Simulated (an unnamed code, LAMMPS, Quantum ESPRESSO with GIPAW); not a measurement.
# What 29Si NMR sees in a model silicate glass

The model is a silicate glass of 32 atoms, Si8Ba4O20, relaxed by DFT.

```
Si Ba O
1.0
     8.03813    0.33454   -0.24680
     0.33454    8.16876    0.23401
    -0.24680    0.23401    7.52341
Si Ba O
8 4 20
Direct
  0.50499 0.57557 0.77368
  0.78598 0.77387 0.88222
  0.31367 0.56645 0.09680
  0.73959 0.91066 0.25689
  0.20202 0.10785 0.52145
  0.58585 0.61670 0.40110
  0.11737 0.88567 0.23101
  0.01042 0.04604 0.83184
  0.90149 0.36883 0.12639
  0.41910 0.15426 0.98453
  0.06849 0.50185 0.62577
  0.67579 0.21620 0.56589
  0.70885 0.82475 0.06946
  0.62263 0.81349 0.39263
  0.24075 0.39041 0.09639
  0.68503 0.10479 0.23443
  0.04955 0.23859 0.44298
  0.14365 0.98323 0.69069
  0.93087 0.62924 0.89735
  0.61898 0.73249 0.76687
  0.19083 0.70015 0.19631
  0.49613 0.56589 0.21087
  0.36332 0.18670 0.60925
  0.96148 0.24012 0.81780
  0.09350 0.99515 0.03855
  0.33830 0.63081 0.88477
  0.94018 0.86938 0.32467
  0.75918 0.50200 0.43772
  0.58814 0.39881 0.85300
  0.83844 0.95155 0.79124
  0.24572 0.97752 0.35989
  0.44907 0.57512 0.55497
```

Atoms are numbered through the whole cell, in this order.

```tsv
atom	surroundings	further	mean bond (Å)	bridge angle (°)
Si1	Q3	next 3 Si	1.649	126
Si2	Q3	next 3 Si	1.629	136
Si3	Q3	next 3 Si	1.648	140
Si4	Q3	next 3 Si	1.637	137
Si5	Q2	next 2 Si	1.658	126
Si6	Q3	next 3 Si	1.654	131
Si7	Q4	next 4 Si	1.637	143
Si8	Q3	next 3 Si	1.641	136
```

**Question.** What NMR parameters does DFT with PBE give for these sites (GIPAW shieldings, PAW field gradients)?

To turn shieldings into shifts, lines fitted to measured solids are used. 29Si: δ = (307.6 − σ) / 1.246, zero at TMS, fitted to 11 measured sites in Al2Si2O5(OH)4, Al2SiO5, BaSiO3, Li2Si2O5, LiAlSi2O6, Mg3Si4O10(OH)2, Na2Si2O5, SiO2 and SrLi2SiO4 and others, with a scatter of 1.4 ppm (standard error over the points kept). Those crystals were relaxed in atoms and cell by the unnamed code on the PAW set used for this model (soft_1). The σ that goes into the line is σ_iso plus the shape term of a spherical sample, 8.3 ppm here. The silicon line rests on four-coordinate oxides alone.

σ_iso holds no macroscopic shape term. These nuclei have spin ½ and no quadrupolar coupling.

```tsv
atom	σ_iso (ppm)	span (ppm)	δ_iso (ppm)
Si1	405.1	76.9	-84.9
Si2	415.3	110.0	-93.1
Si3	415.6	99.4	-93.3
Si4	411.8	98.1	-90.3
Si5	406.4	108.7	-86.0
Si6	413.1	59.7	-91.4
Si7	426.5	46.3	-102.1
Si8	410.5	93.2	-89.3
```

The mean 29Si shift falls with the number of bridging anions, by 4 to 12 ppm per bridge from Q2 to Q4, the order on which Qn assignments rest, though with so few atoms angles weigh in as well. Over the 6 sites of class Q3, δ_iso falls with the mean bridging angle, by 0.50 ppm for each degree (correlation -0.80; few points, so a rough guide). The shares of structural units belong to this one small cell, cooled at 20 K/ps, and are not those of a real glass. Spin-orbit coupling is missing, which matters for the heavy atoms and their light neighbours. The response used a single k-point, (¼, ¼, ¼). In tests on three oxide cells of about 25 atoms that left errors of 1 to 3.5 ppm on Si and Al, under 1 ppm on B, Li and H and 5 to 12 ppm on O (r.m.s., against a shifted 2×2×2 mesh); other nuclei were not tested. Spans missed by up to 10 ppm on Si and Al and by tens of ppm on O, so none are given for anions. The reference line of 29Si has a scatter of 1.4 ppm.

Wall times in the study that this comes from, which may hold more runs than are used here (PBE, BaSi2O5, 32 atoms), on shared hosts:

| program | run | k-mesh | cutoff | hardware | wall time |
| --- | --- | --- | --- | --- | --- |
| unnamed code | SCF and fields at the nuclei | 2×2×2 | 420 eV | 4 threads of Arm Neoverse V1 | 20 s |

Each time is that of one step. Some steps read the files of earlier runs, which need not all be listed here.

[Logs are printed without paths, hosts, clocks, repeated set-up lines and the standing remarks that a program may print on its own settings, such as how far it seeks lower states.]

[Hosts, paths, dates, database ids (printed as entryN), source tags and the programs' standing remarks are cut or masked in the printed files.]

[Where a shifted k mesh is named, it is that of the shielding runs; field gradients and relaxations by the unnamed code can have run on the unshifted mesh.]

[This study's Quantum ESPRESSO runs used a patched development version (8.0dev).]
